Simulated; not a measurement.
# Simulated STM of Pd(110)-(3x1)-Li, hollow site, part 3 of 3

Aim: Tersoff-Hamann images and vacuum spectra of Pd(110)-(3x1)-Li, hollow site.

Plane-wave DFT, PBEsol, built-in PAW (the session's first sound run).

So far, work function, upper face (eV): step 2 (relaxation) 3.60; step 3 (band densities for the images) 3.57.

## (4) Varying the input

Level of this step: plane-wave DFT, PBEsol, built-in PAW; Tersoff-Hamann images.

A run with a changed input: it repeats the earlier run that gave the images with kpoints.mp_grid.grid from [16, 8, 1] to [4, 2, 1]; its output block differs too.

input.yaml reads:

```yaml
crystal:
  lattice:
    - [3.89, 0.0, 0.0]
    - [0.0, 8.2519361364, 0.0]
    - [0.0, 0.0, 23.8201988287]
  atoms:
    - { symbol: Pd, position: [0.0, 1.7e-09, 0.3568400105] }
    - { symbol: Pd, position: [0.0, 0.3333333317, 0.3568400105] }
    - { symbol: Pd, position: [0.0, 0.6666666667, 0.3568400105] }
    - { symbol: Pd, position: [0.5, 0.1666666667, 0.4145776767] }
    - { symbol: Pd, position: [0.5, 0.5000000017, 0.4145776767] }
    - { symbol: Pd, position: [0.5, 0.8333333317, 0.4145776767] }
    - { symbol: Pd, position: [0.0, -0.0004056353, 0.4706194259] }
    - { symbol: Pd, position: [0.0, 0.3337389687, 0.4706194259] }
    - { symbol: Pd, position: [0.0, 0.6666666667, 0.4706068143] }
    - { symbol: Pd, position: [0.5, 0.1666666667, 0.5302228861] }
    - { symbol: Pd, position: [0.5, 0.5004922764, 0.5313362969] }
    - { symbol: Pd, position: [0.5, 0.832841057, 0.5313362969] }
    - { symbol: Pd, position: [0.0, -5.90603e-05, 0.5834172955] }
    - { symbol: Pd, position: [0.0, 0.3333923937, 0.5834172955] }
    - { symbol: Pd, position: [0.0, 0.6666666667, 0.5828182115] }
    - { symbol: Li, position: [0.5, 0.1666666667, 0.6364486573] }
kpoints:
  mp_grid: { grid: [4, 2, 1] }
hamiltonian:
  xc: pbesol
scf:
  occupations: { method: fermi_dirac, width: 0.05 }
  convergence: { dr2_threshold: 1.0e-09 }
  n_extra_bands: 31
efield:
  axis: 3
  dipole_correction: true
  ramp_position: 0.97
  ramp_width: 0.06
output:
  band_densities: [{ e_range: [-0.7, 0] }, { e_range: [0, 0.7] }]
  write_potential: true
  write_density: true
  volumetric_format: npy
```

Run with:

```bash
$ dft run input.yaml --threads 4 --pin off --max-ram 6144MiB --backend cpu --events-out ev --progress --plain --runs-dir out
```

Numbers of over 12 decimals in the logs are rounded to 6 here.

What it wrote:

```text
[...]
Crystal: 16 atoms, lattice volume = 764.629 Å³
Basis set: ecut = 420 eV, 15005 PW (Γ)
Bands: 168, of which v1, the nominal top of the filled ones, is band 137 counted from 1 (136 counted from 0)
Symmetry: 4 space group operations
[...]
k-points: 6 of 8
[...]
SCF iter   1: F=—  HF=-103796.495877 eV  |F-HF|=—  |Δ(HF+E_count)|=         —  Δρ=1.12e-2  dr2=2.79e0  ethr=1.77e-3  p=0.178 e·Å  D=4.22e-2 V/Å  ΔV_dip=-1.00 eV  dr2_dipole=3.73e-3  V_vac-E_F(+/−)=3.54/4.54 eV  ⟨swp⟩=8.0  Hψ=4600  notcnv=0  defer=36
[...]
SCF iter  16: F=-103796.298213 eV  HF=-103796.298213 eV  |F-HF|=3.93e-10  |Δ(HF+E_count)|=   5.41e-9  Δρ=9.62e-8  dr2=1.23e-10  ethr=1.00e-12  p=0.217 e·Å  D=5.14e-2 V/Å  ΔV_dip=-1.22 eV  dr2_dipole=1.02e-12  V_vac-E_F(+/−)=3.58/4.80 eV  ⟨swp⟩=14.2  Hψ=4001  notcnv=0
SCF 1 converged in 16 iterations: F = -103796.298213 eV  dr2 = 1.23e-10
[...]
SCF converged after 16 iterations
Free energy (F): -103796.298213 eV
[...]
Internal energy: -103796.031981 eV  (E = F + TS)
E sigma→0 (E₀):  -103796.165097 eV
Entropy (-TS):   -0.266232 eV (-16.640 meV/atom)
Fermi energy:    2.802126 eV
Dipole field:    D = 0.051419 V/Å  (p = 0.217275 e·Å, saw-weighted, corrected)
Work function:   Φ+ = 3.5782 eV   Φ− = 4.8030 eV
[...]
--- Band table (eV; the first three rows and the last of 6) ---
  k-point 0: bands = [... 133 lower, 2.6456, 2.6812, 2.7031, 2.7067, 2.8517, 2.9085, 2.9142, 2.9469, ... 27 higher]
  k-point 1: bands = [... 133 lower, 2.6541, 2.7300, 2.8308, 2.9074, 3.0048, 3.0257, 3.0548, 3.1355, ... 27 higher]
  k-point 2: bands = [... 133 lower, 2.5444, 2.6532, 2.6826, 2.7182, 2.7295, 2.8118, 2.9163, 3.0165, ... 27 higher]
  k-point 5: bands = [... 133 lower, 2.7989, 2.8334, 2.8783, 2.9437, 3.0080, 3.1175, 3.1441, 3.9740, ... 27 higher]
--- Band densities, each state counted as filled ---
  window                                       electrons  max residual (eV)  cut levels
  e_range: [-0.7, 0]                           25.750000             1.6e-6           0
  e_range: [0, 0.7]                             8.500000             4.0e-4           0
```

It took 38 s on 4 threads of Arm Neoverse V1, shared host; peak memory 2.3 GiB; 2.3 min of CPU time.

```tsv
quantity	this run	earlier run	difference
work function, upper face (eV)	3.578	3.574	0.0044
work function, lower face (eV)	4.803	4.798	0.0049
dipole along the normal (e·Å)	0.2173	0.2172	9.5e-5
decay constant at -0.7 V (Å⁻¹)	1.111	1.094	0.017
corrugation at -0.7 V, setpoint from 3.5 Å (Å)	0.9152	0.9136	0.0015
decay constant at +0.7 V (Å⁻¹)	0.9470	0.9482	-0.0013
corrugation at +0.7 V, setpoint from 3.5 Å (Å)	0.7281	0.9337	-0.21
```

What moves beyond 0.01 in its unit (for the dipole 0.5 % and 5e-5 e·Å, for corrugations under 0.1 Å a tenth of their size): corrugation at +0.7 V, setpoint from 3.5 Å (-0.206 Å) and decay constant at -0.7 V (+0.0168 Å⁻¹).

The change shows in the results, which are not taken further.

## (5) A changed input

An input spoilt on purpose, to show how the run answers: it repeats the earlier run that gave the images with efield.axis from 3 to 0, and scf.max_iter set to 100; its output block differs too.

Edit input.yaml of step 4 so:

```diff
@@ -23,3 +23,3 @@
 kpoints:
-  mp_grid: { grid: [4, 2, 1] }
+  mp_grid: { grid: [16, 8, 1] }
 hamiltonian:
@@ -30,4 +30,5 @@
   n_extra_bands: 31
+  max_iter: 100
 efield:
-  axis: 3
+  axis: 0
   dipole_correction: true
```

What it wrote:

```text
Error: invalid value for `efield.axis`: must be in [1, 3]; got 0
```

The job ended after 0.03 s (4 threads; peak memory 0.031 GiB).

The input was rejected at the start.

The program's message: “Error: invalid value for `efield.axis`: must be in [1, 3]; got 0”

The fault put into the input: an axis of 0, outside the range 1 to 3.

## (6) Results

```yaml
work_function: 3.57 eV
filled_states_sample_bias_minus_0p2_v_setpoint_the_mean_density_at_3p5_a: corrugation 1.1 Å, highest 1.4 Å off the nearest upper atom (Pd)
filled_states_sample_bias_minus_0p7_v_setpoint_the_mean_density_at_3p5_a: corrugation 0.91 Å, highest 1.4 Å off the nearest upper atom (Pd)
filled_states_sample_bias_minus_1p5_v_setpoint_the_mean_density_at_3p5_a: corrugation 0.77 Å, highest 1.4 Å off the nearest upper atom (Pd)
empty_states_sample_bias_plus_0p2_v_setpoint_the_mean_density_at_3p5_a: corrugation 0.84 Å, highest 1.4 Å off the nearest upper atom (Pd)
empty_states_sample_bias_plus_0p7_v_setpoint_the_mean_density_at_3p5_a: corrugation 0.93 Å, highest 1.4 Å off the nearest upper atom (Pd)
empty_states_sample_bias_plus_1p5_v_setpoint_the_mean_density_at_3p5_a: corrugation 0.85 Å, highest 1.4 Å off the nearest upper atom (Pd)
```

The bright spots lie over a site between the upper atoms in the filled states and over a site between the upper atoms in the empty states, with corrugations from 0.77 to 1.1 Å. Between 3 and 5 Å the density falls as exp(−2κz) with κ from 0.94 to 1.11 Å⁻¹, so the current drops by a factor of 6.5 to 9.3 per ångström. The Tersoff-Hamann model takes an s-wave tip and leaves out forces between tip and sample. The in-plane cell was held at the value typed in, not relaxed. Spin-orbit coupling is left out, which matters for the bands of elements this heavy.

[Logs are printed without paths, hosts, clocks, repeated set-up lines and the standing remarks that a program may print on its own settings, such as how far it seeks lower states.]

[Hosts, paths, dates, database ids (printed as entryN), source tags and the programs' standing remarks are cut or masked in the printed files.]
